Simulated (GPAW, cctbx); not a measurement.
## Bonding in WAu2 as X-rays see it

Question: by how much does bonding change the X-ray structure factors of WAu2, how firmly does DFT give the change, and what does a routine refinement make of it?

The start was made by putting kin elements into a known structure type; the compound need not exist, or be stable, in this form. All numbers below are calculated.

**1. Relax the structure**

The density hangs on the geometry, so cell and atoms are relaxed first, with the symmetry held. The cutoff is set higher than for the density because stress converges slowly with plane waves.

Settings: GPAW 26.7.0, PBE, 570 eV, 6×6×6 k-points, Fermi–Dirac width 0.1 eV, BFGS to 0.03 eV/Å.

```text
cell
1.0
     3.512000000    0.000000000    0.000000000
     0.000000000    3.512000000    0.000000000
    -1.756000000   -1.756000000    4.290000000
Au W
2 1
Direct
0.333400000 0.333400000 0.666800000
0.666600000 0.666600000 0.333200000
0.000000000 0.000000000 0.000000000
```

```console
$ OMP_NUM_THREADS=1 mpirun -n 4 gpaw python run.py > gpaw.log
```

```text
BFGS:    0      -16.027609        0.524738
BFGS:    1      -16.035529        0.397400
BFGS:    2      -16.044765        0.207000
BFGS:    3      -16.045409        0.200124
...
BFGS:   14      -17.081380        0.249834
BFGS:   15      -17.088464        0.118070
BFGS:   16      -17.088996        0.018381
cell  2.8693 2.8693 6.5524  102.65 102.65 90.00
volume 51.294 A^3, largest force 0.013 eV/A, largest stress 0.16 GPa
```

The cell moved far, while the k-mesh and basis were chosen for the start, so the final shape may be somewhat biased.

After 16 steps the volume has changed by -3.1 % and the energy by -1.061 eV; the largest stress left is 0.16 GPa. It took 2.9 min on 4 cores of Intel(R) Xeon(R) Platinum 8488C (Sapphire Rapids) (shared host), peak memory 1.2 GiB.

Relaxed structure: I4/mmm (no. 139), a = 2.8693 Å, b = 2.8693 Å, c = 12.4607 Å, α = 90.00°, β = 90.00°, γ = 90.00°.

```
atom  mult.  x  y       z
 Au1      4  0  0  0.3403
  W1      2  0  0       0
```

**2. Density and charge transfer**

X-rays see the whole electron density, so the PAW density is rebuilt with its core regions. Subtracting spherical free atoms from the same code cancels the cores and leaves the deformation density Δρ, the part due to bonding.

Settings: PBE, 450 eV, 8×8×8 k-points, Fermi–Dirac width 0.1 eV; primitive cell of 3 atoms.

```console
$ OMP_NUM_THREADS=1 mpirun -n 4 gpaw python run.py > gpaw.log
```

```text
|iter:   1|       0s |  -19.574058 | +0.01 |       |
|iter:   2|       2s |  -18.255124 | -1.70 | -0.94 |
|iter:   3|       4s |  -17.247426 | -1.69 | -1.08 |
...
|iter:   8|      13s |  -16.917051c| -5.93 | -3.53 |
|iter:   9|      15s |  -16.917052c| -7.14 | -4.12c|
|iter:  10|      17s |  -16.917053c| -7.61c| -4.60c|
```

```text
gpts.py:43: UserWarning: Initial realspace grid (15,15,35) inconsistent with symmetries.
gpts.py:43: UserWarning: Initial realspace grid (15,15,35) inconsistent with symmetries.
gpts.py:43: UserWarning: Initial realspace grid (15,15,35) inconsistent with symmetries.
gpts.py:43: UserWarning: Initial realspace grid (15,15,35) inconsistent with symmetries.
gpts.py:70: UserWarning: Using symmetrized grid: (35,35,35).
gpts.py:70: UserWarning: Using symmetrized grid: (35,35,35).
gpts.py:70: UserWarning: Using symmetrized grid: (35,35,35).
gpts.py:70: UserWarning: Using symmetrized grid: (35,35,35).
grid (70, 70, 70)  electrons 232.000  moved by bonding 1.007 e
deformation density beyond 0.5 A of the nuclei: max 0.187, min -0.209 e/A^3
atom        x       y       z   Voronoi charge  moment
Au1    0.3403  0.3403  0.6807      0.019       0.00
Au2    0.6597  0.6597  0.3193      0.019       0.00
W 3    0.0000  0.0000  0.0000     -0.038       0.00
mean inner potential of superposed free atoms 31.294 V
total magnetic moment 0.000 muB
```

Deformation density in a plane through the shortest contact of the Au atom at the origin, in 0.01 e/Å³ (clipped at ±99); x from -1.6 to 4.4 Å, y from 2.4 down to -2.4 Å:

```text
  .   . -18   2   3  -7  -7   .   . -11  -6   4   0 -19   .   .
-13  -5  -7   3   3  -4  -6  -9  14   4   0   4   2 -12 -18  -5
 -7  -4   1   4   4   1  -5  -7   6   8   6   5   5   2  -5  -4
  1   2   3   3   3   5   4   2   5   9   8   2   1   4   4   3
  3   3   1  -4  -9  -4   3   5   5   6  10  -1 -10  -3   2   4
  3   1  -7  -7   . -18  -5   5   2  -4  11   .  -4  -7   0   4
  2   0 -11   .   .   .  -9   5   0 -10   .   .   . -11  -1   5
  3   1  -7 -16   . -10  -4   4   1  -7  -4   .  12  -3   1   5
  3   3  -1  -8  -9  -4   2   4   3  -2  -9  -2  10   6   5   5
  3   3   2   1   1   3   4   3   4   4   1   2   7   9   6   2
 -4  -3   1   3   3   3   0  -4  -5   1   5   5   6   8   7  -7
-14 -12  -4   2   3  -1  -8  -5 -17 -13   1   4   0   3  15  -9
  .   .  -8   1   2  -4 -17   .   . -19  -1   4  -5 -11   .   .
```

Atoms in or within 0.15 Å of the plane: Au (0.0, 0.0), W (2.8, 0.0) Å. Dots mark points within about 0.45 Å of a nucleus; large values next to them are atomic features.

W gains most (-0.04 e) and Au loses most (+0.02 e), which isn't the order of electronegativity: valence and coordination count too, and Voronoi cells cut space at the midplane whatever the atoms' sizes. Along the shortest contact from the Au atom at the map's origin, Au–W at 2.84 Å, Δρ is +0.04 e/Å³ at the midpoint and highest, +0.05, 1.27 Å from Au (points within 0.5 Å of a nucleus left out): little piles up between the atoms, as is usual in a metallic crystal, which this run finds. At the midpoints of other shortest contacts it is +0.04 (Au–Au, 2.87 Å) and +0.09 (W–W, 2.87 Å) e/Å³. Point values carry grid noise of about 0.01 e/Å³. The run needed 10 iterations, 32 s.

**3. Structure factors**

The Fourier components of Δρ, added to those of the free atoms, give the static X-ray structure factors; the Mott–Bethe relation turns them into the Fourier components V of the potential that fast electrons feel.

```text
static structure factors of the conventional cell: F in electrons, V (Mott-Bethe) in volts
   h  k  l      d  |F| table  |F| free   |F| DFT   change   |V| free  |V| DFT  change %
   0  0  2  6.2303    13.231    13.264    13.626    0.362     2.388    1.760    -26.3
   0  0  4  3.1152    50.874    50.805    50.464   -0.341     2.009    2.157      7.4
   1  0  1  2.7961    20.356    20.353    20.261   -0.092     0.531    0.564      6.1
   1  0  3  2.3608   386.169   385.855   384.861   -0.993    18.776   19.023      1.3
   0  0  6  2.0768   366.214   365.816   365.203   -0.613    16.814   16.932      0.7
   1  1  0  2.0289   372.473   372.052   370.956   -1.095    16.911   17.113      1.2
   1  1  2  1.9292    11.177    11.026    10.902   -0.123     0.601    0.622      3.4
   1  0  5  1.8815    41.610    41.430    41.606    0.175     1.905    1.877     -1.5
   1  1  4  1.7001    42.184    42.259    42.182   -0.077     1.702    1.712      0.6
   0  0  8  1.5576    68.748    68.579    68.795    0.217     2.750    2.726     -0.9
   1  0  7  1.5126    61.986    61.990    61.822   -0.168     2.400    2.417      0.7
   1  1  6  1.4513   322.492   322.076   322.127    0.051    12.327   12.322     -0.0
   2  0  0  1.4346   328.663   328.253   328.558    0.306    12.483   12.455     -0.2
   2  0  2  1.3981    10.180    10.123    10.279    0.156     0.394    0.381     -3.5
```

The largest X-ray change is -1.09 e on 110, 0.3 % of |F|. For electrons V goes as (Z − F)/g², so a change of F counts against Z − F, which is small at low angle and wherever the atoms' terms cancel: |V| of 002 moves by -26.3 % (2.39 to 1.76 V) against +2.7 % in |F|. The tabulated Hartree–Fock atoms differ from the free DFT atoms by up to 0.42 e, so the choice of reference atom matters too.

**4. How cheap can the run be?**

Cutoff and k-mesh: one is changed at a time, to find what the result needs.

| run | ΔF 110 (e) | ΔF 103 (e) | ΔF 006 (e) | q(W) (e) | moved (e) | time |
| --- | --- | --- | --- | --- | --- | --- |
| 450 eV 8×8×8 | -1.095 | -0.993 | -0.613 | -0.038 | 1.007 | 32 s |
| 250 eV 8×8×8 | -1.112 | -1.012 | -0.631 | -0.034 | 1.059 | 16 s |
| 350 eV 8×8×8 | -1.096 | -0.993 | -0.614 | -0.033 | 1.061 | 21 s |
| 750 eV 8×8×8 | -1.095 | -0.997 | -0.617 | -0.042 | 0.993 | 49 s |
| 450 eV 3×3×3 | -0.975 | -0.983 | -0.903 | -0.018 | 0.944 | 13 s |
| 450 eV 4×4×4 | -1.171 | -0.993 | -0.566 | -0.023 | 1.048 | 20 s |

Within 0.02 e of the base on all three: 250 eV 8×8×8, 350 eV 8×8×8 and 750 eV 8×8×8. The largest error, 0.290 e, comes with 450 eV 3×3×3. Times are from shared hosts.

**5. What a spherical-atom refinement makes of it**

Routine crystallography fits spherical atoms. To see the bias, intensities are simulated from tabulated atoms plus the DFT change ΔF, so that bonding alone can misfit (2358 reflections of the full sphere, merged to the counts below, to 0.45 Å, 1.5 % proportional noise plus counting noise, assumed isotropic U as listed, Δρ smeared by the mean U) and refined with cctbx over different ranges.

| range | data | R1 | GooF | U Au1 (true 0.0046) | U W1 (true 0.0047) | largest shift (Å) | Δρ max, min (e/Å³) |
| --- | --- | --- | --- | --- | --- | --- | --- |
| all data | 218 | 0.0035 | 0.93 | 0.0046 | 0.0047 | 0.0000 | 0.70, -0.61 |
| low resolution, d > 0.84 | 46 | 0.0028 | 0.82 | 0.0044 | 0.0045 | 0.0001 | 0.35, -0.26 |
| high order, d < 0.75 | 160 | 0.0034 | 0.92 | 0.0046 | 0.0047 | 0.0000 | 0.55, -0.62 |
| occupancies free, d > 0.7 | 66 | 0.0032 | 0.90 | 0.0045 | 0.0047 | 0.0001 | 0.45, -0.39 |

With all data GooF is 0.93, so at this noise the bonding hardly shows; the top residual peak, near noise level, lies 1.09 Å from Au and 2.22 Å from W. No U is off by more than 3 s.u. at low resolution. With Au1 held at 1 and the scale free, the other occupancies refine to W1 1.000(0.001), within three s.u. of full.

**6. Answer**

Bonding moves 1.01 e in the primitive cell of WAu2 and changes the structure factors of the conventional cell in the table above by at most 1.09 e (110, 0.3 %), and among reflections above 2 % of the strongest by up to 2.7 % (002). The shortest bond, Au–W, has Δρ = +0.04 e/Å³ at its midpoint, with no localised bond charge. Within 0.02 e of the base on all three: 250 eV 8×8×8, 350 eV 8×8×8 and 750 eV 8×8×8. The largest error, 0.290 e, comes with 450 eV 3×3×3. With all data GooF is 0.93, so at this noise the bonding hardly shows. Limits: static density, frozen cores, no spin–orbit coupling.

[Outputs are excerpts: Python notices, other lines and further rows are left out; steps that failed or that the build refused (PBEsol, TPSS) are not shown.]

[Logs are printed without paths, hosts, clocks, repeated set-up lines and the standing remarks that a program may print on its own settings, such as how far it seeks lower states.]
